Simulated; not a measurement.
# CCH3 on Ag(111), ontop start, 2x2 cell: work function, bands and core levels

What would XPS and UPS show for CCH3 on Ag(111), ontop start, 2x2 cell? Spin–orbit coupling is left out of the bands throughout.

Method: DFT, PBE, plane-wave PAW, scalar-relativistic; PAW set soft_1.

### 1. Starting point

The cell holds 4 atoms: 4 Ag. Its edges and angles: a = 2.934 Å, b = 2.934 Å, c = 22.188 Å, α = 90.0°, β = 90.0°, γ = 60.0°. It derives from Ag. Vacuum lies along c.

### 2. The clean face

The clean face is the reference for what the added atoms change.

File input.yaml:

```yaml
crystal:
  lattice:
    - [2.9344931419, 0.0, 0.0]
    - [1.467246571, 2.5413456081, 0.0]
    - [0.0, 0.0, 22.1880108514]
  atoms:
    - { symbol: Ag, position: [0.0, 0.0, 0.661979614] }
    - { symbol: Ag, position: [0.666666667, 0.666666667, 0.553993205] }
    - { symbol: Ag, position: [0.333333333, 0.333333333, 0.446006795] }
    - { symbol: Ag, position: [0.0, 0.0, 0.338020386] }
kpoints:
  mp_grid: { grid: [18, 18, 1] }
scf:
  occupations: { method: fermi_dirac, width: 0.05 }
  n_extra_bands: 12
hamiltonian:
  xc: pbe
  pseudopotentials: { kind: paw, paw: { folder: soft_1 } }
output:
  forces: true
  write_potential: true
  volumetric_format: []
  dos:
    projected: true
    de: 0.05
    e_range: [-30, 12]
    method: { smearing: { sigma: 0.1, scheme: gaussian } }
efield:
  axis: 3
  dipole_correction: true
relax:
  f_tol: 0.03
  max_steps: 50
  constraints: [{ sites: [2, 3] }]
```

Started as:

```
dft run input.yaml --threads 8 --pin off --max-ram 40960MiB --backend cuda --events-out ev --progress --plain --runs-dir out
```

Numbers of over 12 decimals in the logs are rounded to 6 here.

The log of the run:

```text
The last accepted step is kept in <dir> (removed where the run ends without a failure and the disk answers)
scf.n_extra_bands = 12 over 38 filled bands (N_el = 76.0): the run solves 50 bands
Engine: dft, aarch64-unknown-linux-gnu
Pseudopotentials: kind: paw
Pseudopotential: Ag, paw, valence charge 19, recommended cutoff 420 eV (normal), soft_1/Ag.paw
Functional definition: PBE
  parameter kappa = 0.804
  parameter beta = 0.066725
  exchange = pbe_x(kappa = kappa, mu = beta*pi^2/3)
  correlation = pbe_c(beta = beta)
[...]
Crystal: 4 atoms, lattice volume = 165.468 Å³
Basis set: ecut = 420 eV, 3207 PW (Γ), exchange–correlation on 40×40×300 points (8 copies of the dense FFT grid, shifted against one another)
Bands: 50, of which v1, the nominal top of the filled ones, is band 38 counted from 1 (37 counted from 0)
Symmetry: 6 space group operations
k-points: 37 of 324 (time reversal used)
Non-local potential: Ag, projectors of the file, l = 0: 3, l = 1: 2, l = 2: 2, l = 3: 1
PAW form: soft (Blöchl's): semilocal exchange-correlation on the pseudo side does not see the compensation charge
PAW one-centre angular grid: Ag, 590 points (default); XC on 64 Gauss nodes
Initial density: superposition of atomic densities (neutral atoms: chi_scale 0, normalization atom)
Initial wavefunctions: pseudopotential atomic-orbital guess
[...]
Functional: x = pbe(κ = 0.804, μ = 0.219515), c = pbe(β = 0.066725)
SCF iter   1: F=—  HF=-30362.546406 eV  |F-HF|=—  |Δ(HF+E_count)|=         —  Δρ=3.96e-2  dr2=3.02e0  ethr=3.10e-3  p=0.000 e·Å  D=1.18e-13 V/Å  ΔV_dip=-0.00 eV  dr2_dipole=3.09e-9  V_vac-E_F(+/−)=4.65/4.65 eV  ⟨swp⟩=7.5  Hψ=8021  notcnv=0  defer=73
efield: sawtooth ramp at fractional position 0.9500 (placed from the atoms, in the widest stretch of the axis that holds none; the zero of the levels goes with the place), width 0.1000; the density the first Hamiltonian is built on has a dipole p = 0.000 e·Å; the dipole correction subtracts the counter field D = 1.18e-13 V/Å, which shifts the + side's vacuum level by -0.00 eV against the − side's; the planar-averaged density in the ramp window peaks in size at 7.0e-6 e/Å³
preconditioner: auto → LDOS  [metal: Δε(μ)=0.042 eV  Ē_g=10.376 eV  σ=0.050 eV  W_gap=0.20  n_scr=16 (ndim 8)  ℏωp=19.1 eV  f_vac=0.530  D(μ)=1.59/eV (n_scr^D=8)  β→1.0]
SCF iter   2: F=—  HF=-30363.002445 eV  |F-HF|=—  |Δ(HF+E_count)|=   4.56e-1  Δρ=5.53e-2  dr2=4.16e0  ethr=3.10e-3  p=-0.000 e·Å  D=-2.34e-6 V/Å  ΔV_dip=0.00 eV  dr2_dipole=4.89e-8  V_vac-E_F(+/−)=4.55/4.55 eV  ⟨swp⟩=2.8  Hψ=4119  notcnv=0  defer=185
[...]
SCF iter   6: F=-30361.767551 eV  HF=-30361.767556 eV  |F-HF|=4.96e-6  |Δ(HF+E_count)|=   2.70e-5  Δρ=9.91e-5  dr2=1.79e-5  ethr=2.96e-8  p=0.000 e·Å  D=5.30e-7 V/Å  ΔV_dip=-0.00 eV  dr2_dipole=2.49e-11  V_vac-E_F(+/−)=4.50/4.50 eV  ⟨swp⟩=16.2  Hψ=17261  notcnv=0
SCF 1 converged in 6 iterations: F = -30361.767551 eV  dr2 = 1.79e-5
  greatest PAW one-centre occupation: 1.001 electrons in one spin orbital (limit 2), on the Ag atom at site 1 (counted from 0), in its partial waves of l = 0
relax step   1: F+E_penalty+E_count = -30361.76755093 eV  Δ(F+E_penalty+E_count) = +0.000e0 eV  max|allowed force component| = 4.263e-2 eV/Å  Δτ_max = 0.0000 Å  (6 SCF iters, dr2 threshold 2.25e-5 eV, accepted)
[...]
iter 1 solved again at ethr=1.04e-5 eV; its pass at ethr=3.10e-3 eV (dr2=7.87e-3 eV) is discarded
SCF iter   1: F=—  HF=-30361.768122 eV  |F-HF|=—  |Δ(HF+E_count)|=         —  Δρ=1.90e-3  dr2=6.03e-3  ethr=1.04e-5  p=0.000 e·Å  D=4.82e-7 V/Å  ΔV_dip=-0.00 eV  dr2_dipole=1.63e-5  V_vac-E_F(+/−)=4.49/4.49 eV  ⟨swp⟩=2.1  Hψ=6530  notcnv=0  defer=181
efield: sawtooth ramp at fractional position 0.9500 (handed on by an earlier solve), width 0.1000; the density the first Hamiltonian is built on has a dipole p = 0.000 e·Å; the dipole correction subtracts the counter field D = 4.82e-7 V/Å, which shifts the + side's vacuum level by -0.00 eV against the − side's; the planar-averaged density in the ramp window peaks in size at 7.6e-6 e/Å³
[...]
SCF 2 converged in 7 iterations: F = -30361.768053 eV  dr2 = 1.56e-8
[...]
relax step   2: F+E_penalty+E_count = -30361.76805330 eV  Δ(F+E_penalty+E_count) = -5.024e-4 eV  max|allowed force component| = 6.600e-2 eV/Å  Δτ_max = 0.0718 Å  (7 SCF iters, accepted)
[...]
SCF 3 converged in 6 iterations: F = -30361.769017 eV  dr2 = 2.42e-8
relax step   3: F+E_penalty+E_count = -30361.76901670 eV  Δ(F+E_penalty+E_count) = -9.634e-4 eV  max|allowed force component| = 5.064e-3 eV/Å  Δτ_max = 0.0285 Å  (6 SCF iters, accepted)
[...]
SCF converged after 6 iterations
Free energy (F): -30361.769017 eV
Harris-Foulkes:  -30361.769017 eV  (|F-HF|=1.13e-8)
Internal energy: -30361.758090 eV  (E = F + TS)
E sigma→0 (E₀):  -30361.763553 eV
Entropy (-TS):   -0.010927 eV (-2.732 meV/atom)
Fermi energy:    4.485186 eV
Dipole field:    D = 0.000228 V/Å  (p = 0.000208 e·Å, saw-weighted, corrected)
Work function:   Φ+ = 4.4881 eV   Φ− = 4.4931 eV
Levels:          The Fermi level and band energies are counted from a zero that moves with the ramp; work functions are not
--- Per-component energies (eV) ---
  E_band       = -1897.029474
  E_kinetic    = 1869.779885
  E_local      = -96157.169530  (includes V_loc(G=0)·N_el)
  E_nonlocal   = 127.654395
  E_hartree    = 47534.216945
  E_xc         = -634.063970
  E_vxc        = -802.197060  (∫ρ·V_xc dr)
  E_paw        = -15823.262388  (= ΣΔE_a)
  E_vpaw       = -2003.539075  (= ΣTr[D̂ρ^β])
  E_aug_tail   = 0.001589  (compensation charges beyond the density's cutoff)
  E_efield     = 0.000000  (sawtooth field / dipole correction)
  E_vefield    = 0.000315  (∫n·V_field dr)
  E_ewald      = 32721.084984
  E_smearing   = -0.010927  (= −TS)
  E_closure    = -0.000000  (closes the sum)
  Σ components = -30361.769017   (vs F -30361.769017, Δ=0.00e0)
--- Forces (eV/Å), atoms counted from 1 ---
  atom   1  Ag    -0.00000000     0.00000000    -0.00225666
  atom   2  Ag    -0.00000000     0.00000000     0.00506385
  atom   3  Ag     0.00000000    -0.00000000    -0.03921937
  atom   4  Ag     0.00000000     0.00000000     0.03637943
  max |Σ_I F_I| component: 3.28e-5 eV/Å
--- Band table (eV; the first three rows and the last of 37) ---
  k-point 0: bands = [... 34 lower, 1.2640, 1.2775, 1.2775, 1.5088, 1.5088, 3.6055, 4.8518, 8.5877, ... 8 higher]
  k-point 1: bands = [... 34 lower, 1.2177, 1.2376, 1.2772, 1.5116, 1.6674, 3.7217, 5.0219, 8.6461, ... 8 higher]
  k-point 2: bands = [... 34 lower, 1.0553, 1.1816, 1.2761, 1.5191, 1.9958, 4.0346, 5.4835, 8.8216, ... 8 higher]
  k-point 36: bands = [... 34 lower, 1.4483, 1.4498, 7.7216, 7.8933, 7.8952, 8.6880, 8.6911, 8.9941, ... 8 higher]
--- Relaxed structure (3 steps of the walk, 3 accepted, 0 SCFs on fresh bases) ---
  F+E_penalty+E_count = -30361.76901670 eV   max|allowed force component| = 5.064e-3 eV/Å
  atoms:
    - { symbol: Ag, position: [1.0925880800291961e-18, -1.0925880800291965e-18, 0.660027] }
    - { symbol: Ag, position: [0.666667, 0.666667, 0.552668] }
    - { symbol: Ag, position: [0.333333, 0.333333, 0.446006795] }
    - { symbol: Ag, position: [0.0, 0.0, 0.338020386] }
```

Run time: 3.5 s. Hardware: 1 × NVIDIA GB200 with 8 threads of Arm Neoverse V2, shared host; peak memory 1.2 GiB.

Step by step:

| step | energy less that of the first step (eV) | largest force component (eV/Å) |
| --- | --- | --- |
| 1 | 0.0000 | 0.0426 |
| 2 | -0.0005 | 0.0660 |
| 3 | -0.0015 | 0.0051 |

The run keeps the 6 symmetry operations that it works with, so distortions that break them were not tested.

The atoms that moved most (Å):

| atom | dx | dy | dz | length |
| --- | --- | --- | --- | --- |
| Ag1 | 0.000 | 0.000 | -0.043 | 0.043 |
| Ag2 | 0.000 | 0.000 | -0.029 | 0.029 |

The relaxed structure:

```cif
data_structure
_symmetry_space_group_name_H-M 'P 1'
_symmetry_Int_Tables_number 1
_cell_length_a 2.9345
_cell_length_b 2.9345
_cell_length_c 22.1880
_cell_angle_alpha 90.000
_cell_angle_beta 90.000
_cell_angle_gamma 60.000
_cell_volume 165.47
loop_
_atom_site_label
_atom_site_type_symbol
_atom_site_fract_x
_atom_site_fract_y
_atom_site_fract_z
_atom_site_occupancy
Ag1 Ag 0.00000 0.00000 0.66003 1
Ag2 Ag 0.66667 0.66667 0.55267 1
Ag3 Ag 0.33333 0.33333 0.44601 1
Ag4 Ag 0.00000 0.00000 0.33802 1
```

This step gave:

* free energy: -30361.7690 eV
* energy at zero smearing: -30361.7636 eV
* smearing term TS: 0.01093 eV
* Fermi energy: 4.485 eV
* symmetry operations: 6
* zero of energy: Fermi level
* share of occupied states in no projected shell: 0.0094 of the occupied states in the window
* DOS at the Fermi level: 1.374 states/eV/cell
* work function, upper face: 4.487 eV
* work function, lower face: 4.494 eV

The DOS has structure finer than the step of the table below, so its rows give means over 1 eV, whole bins alone (the curve runs from -8.82 to 9.18 eV). Peaks (eV: height): total -5.5: 12.4, -4.4: 18.9, -3.0: 17.3, 7.8: 4.05; Ag 4d -4.4: 18.4, -3.0: 17.0; Ag 5s -5.8: 1.52, -1.3: 1.00, -0.6: 1.10, 0.9: 1.45; Ag 5p* 7.8: 3.65, 8.3: 3.76, 8.5: 3.31, 9.1: 3.77.

* holds the states left over by the projection beside any projected weight of its own. Table of DOS by E, zero at the Fermi level; means over each step; values in states/eV/cell:

| E (eV) | total | Ag 4d | Ag 5s | Ag 5p* |
| --- | --- | --- | --- | --- |
| -8 | 0 | 0 | 0 | 0 |
| -7 | 0.188 | 0.00325 | 0.183 | 0.00174 |
| -6 | 4.61 | 3.68 | 0.904 | 0.0229 |
| -5 | 11.1 | 10.4 | 0.605 | 0.0736 |
| -4 | 14.4 | 13.9 | 0.414 | 0.0957 |
| -3 | 11.2 | 10.8 | 0.323 | 0.0361 |
| -2 | 0.918 | 0.371 | 0.515 | 0.0326 |
| -1 | 1.01 | 0.245 | 0.678 | 0.0912 |
| 0 | 1.13 | 0.167 | 0.721 | 0.240 |
| 1 | 1.31 | 0.115 | 0.669 | 0.527 |
| 2 | 1.37 | 0.0775 | 0.551 | 0.743 |
| 3 | 1.03 | 0.0351 | 0.264 | 0.734 |
| 4 | 1.39 | 0.0462 | 0.435 | 0.911 |
| 5 | 2.30 | 0.0421 | 0.645 | 1.61 |
| 6 | 2.58 | 0.0221 | 0.327 | 2.23 |
| 7 | 2.39 | 0.0149 | 0.194 | 2.18 |
| 8 | 3.09 | 0.0152 | 0.225 | 2.85 |

The planar mean, electrostatic potential oscillates, so the rows of the table below give means over windows of 1 Å about each position, cut where the curve ends. Its maxima inside the range that stand out by 2 % of the span (Å: eV): 8.7: 1.06, 11.1: 0.938, 13.5: 1.01. Its minima: 7.4: -9.57, 9.9: -9.72, 12.3: -9.73, 14.6: -9.58.

From the Fermi level. Table of planar mean, electrostatic potential by z; means over each step:

| z (Å) | planar mean, electrostatic potential (eV) |
| --- | --- |
| 0 | 4.49 |
| 1 | 4.49 |
| 2 | 4.49 |
| 3 | 4.49 |
| 4 | 4.49 |
| 5 | 4.39 |
| 6 | 3.25 |
| 7 | -6.15 |
| 8 | -6.21 |
| 9 | -2.39 |
| 10 | -9.03 |
| 11 | -1.23 |
| 12 | -8.29 |
| 13 | -3.96 |
| 14 | -4.76 |
| 15 | -7.48 |
| 16 | 2.58 |
| 17 | 4.34 |
| 18 | 4.48 |
| 19 | 4.49 |
| 20 | 4.49 |
| 21 | 4.49 |
| 22 | 4.49 |

Recipe: projected DOS times atomic cross section and asymmetry factor (linear light, 0° from the polarisation), occupied states only, Fermi edge at 20 K, a Lorentzian width of 0.05 eV growing by 0.05 eV per eV of binding energy, and a resolution of 0.35 eV. Each atom is damped by exp[−depth/(λ cos θ)], θ = 0° from the normal, λ from the universal curve. Curves are cut 10 eV under the photon energy, above any shell that the free atom's threshold puts out of reach, or at the lower edge of the window: 8.8 eV at 21.2 eV, 8.8 eV at 100 eV, 8.8 eV at 1486.7 eV, 8.8 eV at 2150 eV and 8.8 eV at 9251.7 eV. Matrix elements of the solid and inelastic losses aren't modelled, nor non-dipole terms, which matter above 3 keV.

How the area divides among the shells (%):

| shell | 21.2 eV | 100 eV | 1486.7 eV | 2150 eV | 9251.7 eV |
| --- | --- | --- | --- | --- | --- |
| Ag 5s | 0.2 | 2.7 | 1.7 | 2.6 | 22.1 |
| Ag 4d | 99.6 | 97.2 | 98.2 | 97.3 | 77.6 |

At the Fermi level the DOS is 1.37 states/eV a cell.

### 3. Relaxation

System of this step: Ag16H3C2. The cell holds 21 atoms: 3 H, 2 C and 16 Ag. Its edges and angles: a = 5.869 Å, b = 5.869 Å, c = 26.018 Å, α = 90.0°, β = 90.0°, γ = 60.0°. It derives from Ag. How the cell was made: adsorbate; added: CCH3; site: ontop; coverage 0.25 monolayer; cell: 2x2; on one face. Regions: ad, 5 atoms (3 H and 2 C); L1, 4 atoms (4 Ag); L2, 4 atoms (4 Ag); L3, 4 atoms (4 Ag); rest, 4 atoms (4 Ag). Vacuum lies along c.

Levels and vacuum steps follow bond lengths, so the atoms are relaxed first. 8 atoms are held to stand for the bulk. A dipole correction cancels the field between unlike faces.

File input.yaml:

```yaml
crystal:
  lattice:
    - [5.8689862838, 0.0, 0.0]
    - [2.9344931419, 5.0826912163, 0.0]
    - [0.0, 0.0, 26.0180108514]
  atoms:
    - { symbol: H, position: [0.176320715, 0.0, 0.711738148] }
    - { symbol: H, position: [0.826770208, 0.175104086, 0.711738148] }
    - { symbol: H, position: [0.002149091, 0.824895914, 0.711738148] }
    - { symbol: C, position: [0.001667629, 0.0, 0.697132881] }
    - { symbol: C, position: [0.001371253, 0.0, 0.63948051] }
    - { symbol: Ag, position: [0.0, 0.0, 0.564532429] }
    - { symbol: Ag, position: [0.5, 0.0, 0.564532429] }
    - { symbol: Ag, position: [0.0, 0.5, 0.564532429] }
    - { symbol: Ag, position: [0.5, 0.5, 0.564532429] }
    - { symbol: Ag, position: [0.833333333, 0.333333333, 0.472442236] }
    - { symbol: Ag, position: [0.333333333, 0.333333333, 0.472442236] }
    - { symbol: Ag, position: [0.833333333, 0.833333333, 0.472442236] }
    - { symbol: Ag, position: [0.333333333, 0.833333333, 0.472442236] }
    - { symbol: Ag, position: [0.166666667, 0.166666667, 0.380352044] }
    - { symbol: Ag, position: [0.666666667, 0.166666667, 0.380352044] }
    - { symbol: Ag, position: [0.166666667, 0.666666667, 0.380352044] }
    - { symbol: Ag, position: [0.666666667, 0.666666667, 0.380352044] }
    - { symbol: Ag, position: [0.0, 0.0, 0.288261852] }
    - { symbol: Ag, position: [0.5, 0.0, 0.288261852] }
    - { symbol: Ag, position: [0.0, 0.5, 0.288261852] }
    - { symbol: Ag, position: [0.5, 0.5, 0.288261852] }
kpoints:
  mp_grid: { grid: [6, 6, 1] }
scf:
  occupations: { method: fermi_dirac, width: 0.05 }
  n_extra_bands: 16
hamiltonian:
  xc: pbe
  pseudopotentials: { kind: paw, paw: { folder: soft_1 } }
output:
  forces: true
  write_potential: true
  volumetric_format: []
efield:
  axis: 3
  dipole_correction: true
relax:
  f_tol: 0.03
  max_steps: 45
  constraints: [{ sites: [13, 14, 15, 16, 17, 18, 19, 20] }]
```

The log of the run:

```text
[...]
concurrent solve slots: 7 of 8 are kept, ahead of what memory takes: no pass of the eigensolver takes more rounds on 7
[...]
Crystal: 21 atoms, lattice volume = 776.124 Å³
Basis set: ecut = 420 eV, 15123 PW (Γ), exchange–correlation on 80×80×360 points (8 copies of the dense FFT grid, shifted against one another)
Bands: 174, of which v1, the nominal top of the filled ones, is band 158 counted from 1 (157 counted from 0)
Symmetry: 1 space group operations
[...]
k-points: 20 of 36 (time reversal used)
[...]
SCF iter   1: F=—  HF=-122001.660242 eV  |F-HF|=—  |Δ(HF+E_count)|=         —  Δρ=5.96e-2  dr2=7.32e1  ethr=3.10e-3  p=0.000 e·Å  D=3.58e-6 V/Å  ΔV_dip=-0.00 eV  dr2_dipole=1.67e1  V_vac-E_F(+/−)=4.94/4.94 eV  ⟨swp⟩=6.3  Hψ=13585  notcnv=0  defer=32
[...]
SCF iter   2: F=—  HF=-122000.233071 eV  |F-HF|=—  |Δ(HF+E_count)|=    1.43e0  Δρ=5.65e-2  dr2=4.46e1  ethr=3.10e-3  p=0.190 e·Å  D=4.42e-2 V/Å  ΔV_dip=-1.15 eV  dr2_dipole=1.10e1  V_vac-E_F(+/−)=2.87/4.02 eV  ⟨swp⟩=3.9  Hψ=9661  notcnv=0  defer=126
[...]
SCF iter  11: F=-121993.070855 eV  HF=-121993.070863 eV  |F-HF|=7.45e-6  |Δ(HF+E_count)|=   8.45e-6  Δρ=1.75e-5  dr2=7.23e-6  ethr=7.14e-9  p=0.223 e·Å  D=5.20e-2 V/Å  ΔV_dip=-1.35 eV  dr2_dipole=3.50e-6  V_vac-E_F(+/−)=3.14/4.49 eV  ⟨swp⟩=12.8  Hψ=47848  notcnv=0
SCF 1 converged in 11 iterations: F = -121993.070855 eV  dr2 = 7.23e-6
[...]
relax step   1: F+E_penalty+E_count = -121993.07085519 eV  Δ(F+E_penalty+E_count) = +0.000e0 eV  max|allowed force component| = 1.399e0 eV/Å  Δτ_max = 0.0000 Å  (11 SCF iters, dr2 threshold 2.25e-5 eV, accepted)
[...]
SCF 2 converged in 7 iterations: F = -121993.104581 eV  dr2 = 3.63e-5
[...]
relax step   4: F+E_penalty+E_count = -121993.11754721 eV  Δ(F+E_penalty+E_count) = -2.469e-3 eV  max|allowed force component| = 1.033e-1 eV/Å  Δτ_max = 0.0480 Å  (6 SCF iters, dr2 threshold 1.56e-6 eV, accepted)
[...]
SCF 7 converged in 6 iterations: F = -121993.370857 eV  dr2 = 6.29e-5
[...]
relax step   9: F+E_penalty+E_count = -121993.94388234 eV  Δ(F+E_penalty+E_count) = -2.892e-1 eV  max|allowed force component| = 3.700e-1 eV/Å  Δτ_max = 0.1947 Å  (6 SCF iters, dr2 threshold 1.00e-4 eV, accepted)
[...]
relax step  14: F+E_penalty+E_count = -121994.42490904 eV  Δ(F+E_penalty+E_count) = -6.267e-2 eV  max|allowed force component| = 1.708e-1 eV/Å  Δτ_max = 0.2000 Å  (6 SCF iters, dr2 threshold 1.00e-4 eV, accepted)
[...]
relax step  19: F+E_penalty+E_count = -121994.49297795 eV  Δ(F+E_penalty+E_count) = -6.111e-4 eV  max|allowed force component| = 2.462e-2 eV/Å  Δτ_max = 0.0315 Å  (5 SCF iters, dr2 threshold 1.24e-6 eV, accepted)
[...]
SCF 22 converged in 7 iterations: F = -121994.493509 eV  dr2 = 1.27e-8
[...]
relax step  24: F+E_penalty+E_count = -121994.49380268 eV  Δ(F+E_penalty+E_count) = -2.872e-4 eV  max|allowed force component| = 4.807e-3 eV/Å  Δτ_max = 0.0252 Å  (6 SCF iters, accepted)
[...]
SCF converged after 5 iterations
[...]
--- Relaxed structure (26 steps of the walk, 24 accepted, 0 SCFs on fresh bases) ---
  F+E_penalty+E_count = -121994.49445618 eV   max|allowed force component| = 1.372e-2 eV/Å
  atoms:
    - { symbol: H, position: [0.300154, 0.230421, 0.686628] }
    - { symbol: H, position: [0.968777, 0.300762, 0.686605] }
    - { symbol: H, position: [0.229867, 0.969376, 0.686631] }
    - { symbol: C, position: [0.166330, 0.166806, 0.670980] }
    - { symbol: C, position: [0.166511, 0.166697, 0.613534] }
    - { symbol: Ag, position: [-0.00415265, -0.00309185, 0.565612] }
    - { symbol: Ag, position: [0.507090, -0.0041006, 0.565630] }
    - { symbol: Ag, position: [-0.00315087, 0.507046, 0.565623] }
    - { symbol: Ag, position: [0.499944, 0.500014, 0.561736] }
    - { symbol: Ag, position: [0.833669, 0.333272, 0.470851] }
    - { symbol: Ag, position: [0.333043, 0.333238, 0.470851] }
    - { symbol: Ag, position: [0.833251, 0.833429, 0.474073] }
    - { symbol: Ag, position: [0.333080, 0.833767, 0.470877] }
    - { symbol: Ag, position: [0.166666667, 0.166666667, 0.380352044] }
    - { symbol: Ag, position: [0.666667, 0.166666667, 0.380352044] }
    - { symbol: Ag, position: [0.166667, 0.666666667, 0.380352044] }
    - { symbol: Ag, position: [0.666667, 0.666666667, 0.380352044] }
    - { symbol: Ag, position: [0.0, 0.0, 0.288261852] }
    - { symbol: Ag, position: [0.5, 0.0, 0.288261852] }
    - { symbol: Ag, position: [0.0, 0.5, 0.288261852] }
    - { symbol: Ag, position: [0.500000, 0.5, 0.288261852] }
```

Run time: 27 s. Hardware: 1 × NVIDIA GB200 with 8 threads; peak memory 1.6 GiB.

Relaxation path (22 of 26):

| step | energy less that of the first step (eV) | largest force component (eV/Å) |
| --- | --- | --- |
| 1 | 0.0000 | 1.3992 |
| 2 | -0.0337 | 0.7524 |
| 3 | -0.0442 | 0.1578 |
| 5 | -0.0639 | 0.4751 |
| 6 | -0.1321 | 0.6519 |
| 7 | -0.3000 | 0.5495 |
| 8 | -0.5838 | 0.5534 |
| 9 | -0.8730 | 0.3700 |
| 11 | -1.0791 | 0.3630 |
| 12 | -1.2113 | 0.3880 |
| 13 | -1.2914 | 0.4026 |
| 14 | -1.3541 | 0.1708 |
| 15 | -1.3885 | 0.0570 |
| 16 | -1.4056 | 0.1311 |
| 18 | -1.4215 | 0.0636 |
| 19 | -1.4221 | 0.0246 |
| 20 | -1.4221 | 0.0244 |
| 21 | -1.4227 | 0.0257 |
| 22 | -1.4227 | 0.1339 |
| 24 | -1.4229 | 0.0048 |
| 25 | -1.4233 | 0.0708 |
| 26 | -1.4236 | 0.0137 |

Relaxation steps 22, 23 were tried and not accepted.

The atoms that moved most (Å):

| atom | dx | dy | dz | length |
| --- | --- | --- | --- | --- |
| H3 | 1.760 | 0.734 | -0.653 | 2.016 |
| H1 | 1.403 | 1.171 | -0.653 | 1.941 |
| C4 | 1.456 | 0.848 | -0.680 | 1.817 |
| C5 | 1.458 | 0.847 | -0.675 | 1.817 |
| H2 | 1.202 | 0.639 | -0.654 | 1.510 |
| Ag9 | 0.000 | 0.000 | -0.073 | 0.073 |
| Ag6 | -0.033 | -0.016 | 0.028 | 0.046 |
| Ag7 | 0.030 | -0.021 | 0.029 | 0.046 |

This step gave:

```
free energy               : -121994.4945 eV
energy at zero smearing   : -121994.4721 eV
smearing term TS          : 0.04463 eV
Fermi energy              : 3.691 eV
symmetry operations       : 1
work function, upper face : 3.804 eV
work function, lower face : 4.492 eV
```

The relaxation ends 68 meV an atom lower, with a largest force component of 0.014 eV/Å on the free atoms. Between step 2 and this run (21 atoms) the value for the work function, upper face moves from 4.49 eV to 3.80 eV (-15 %).

(Continued in part 2 of 4.)

[Logs are printed without paths, hosts, clocks, repeated set-up lines and the standing remarks that a program may print on its own settings, such as how far it seeks lower states.]

[Hosts, paths, dates, database ids (printed as entryN), source tags and the programs' standing remarks are cut or masked in the printed files.]

[Maps of the electrostatic potential energy from the program leave out the sawtooth potential of an applied field or a dipole correction, so their vacuum need not be flat; work functions include it.]
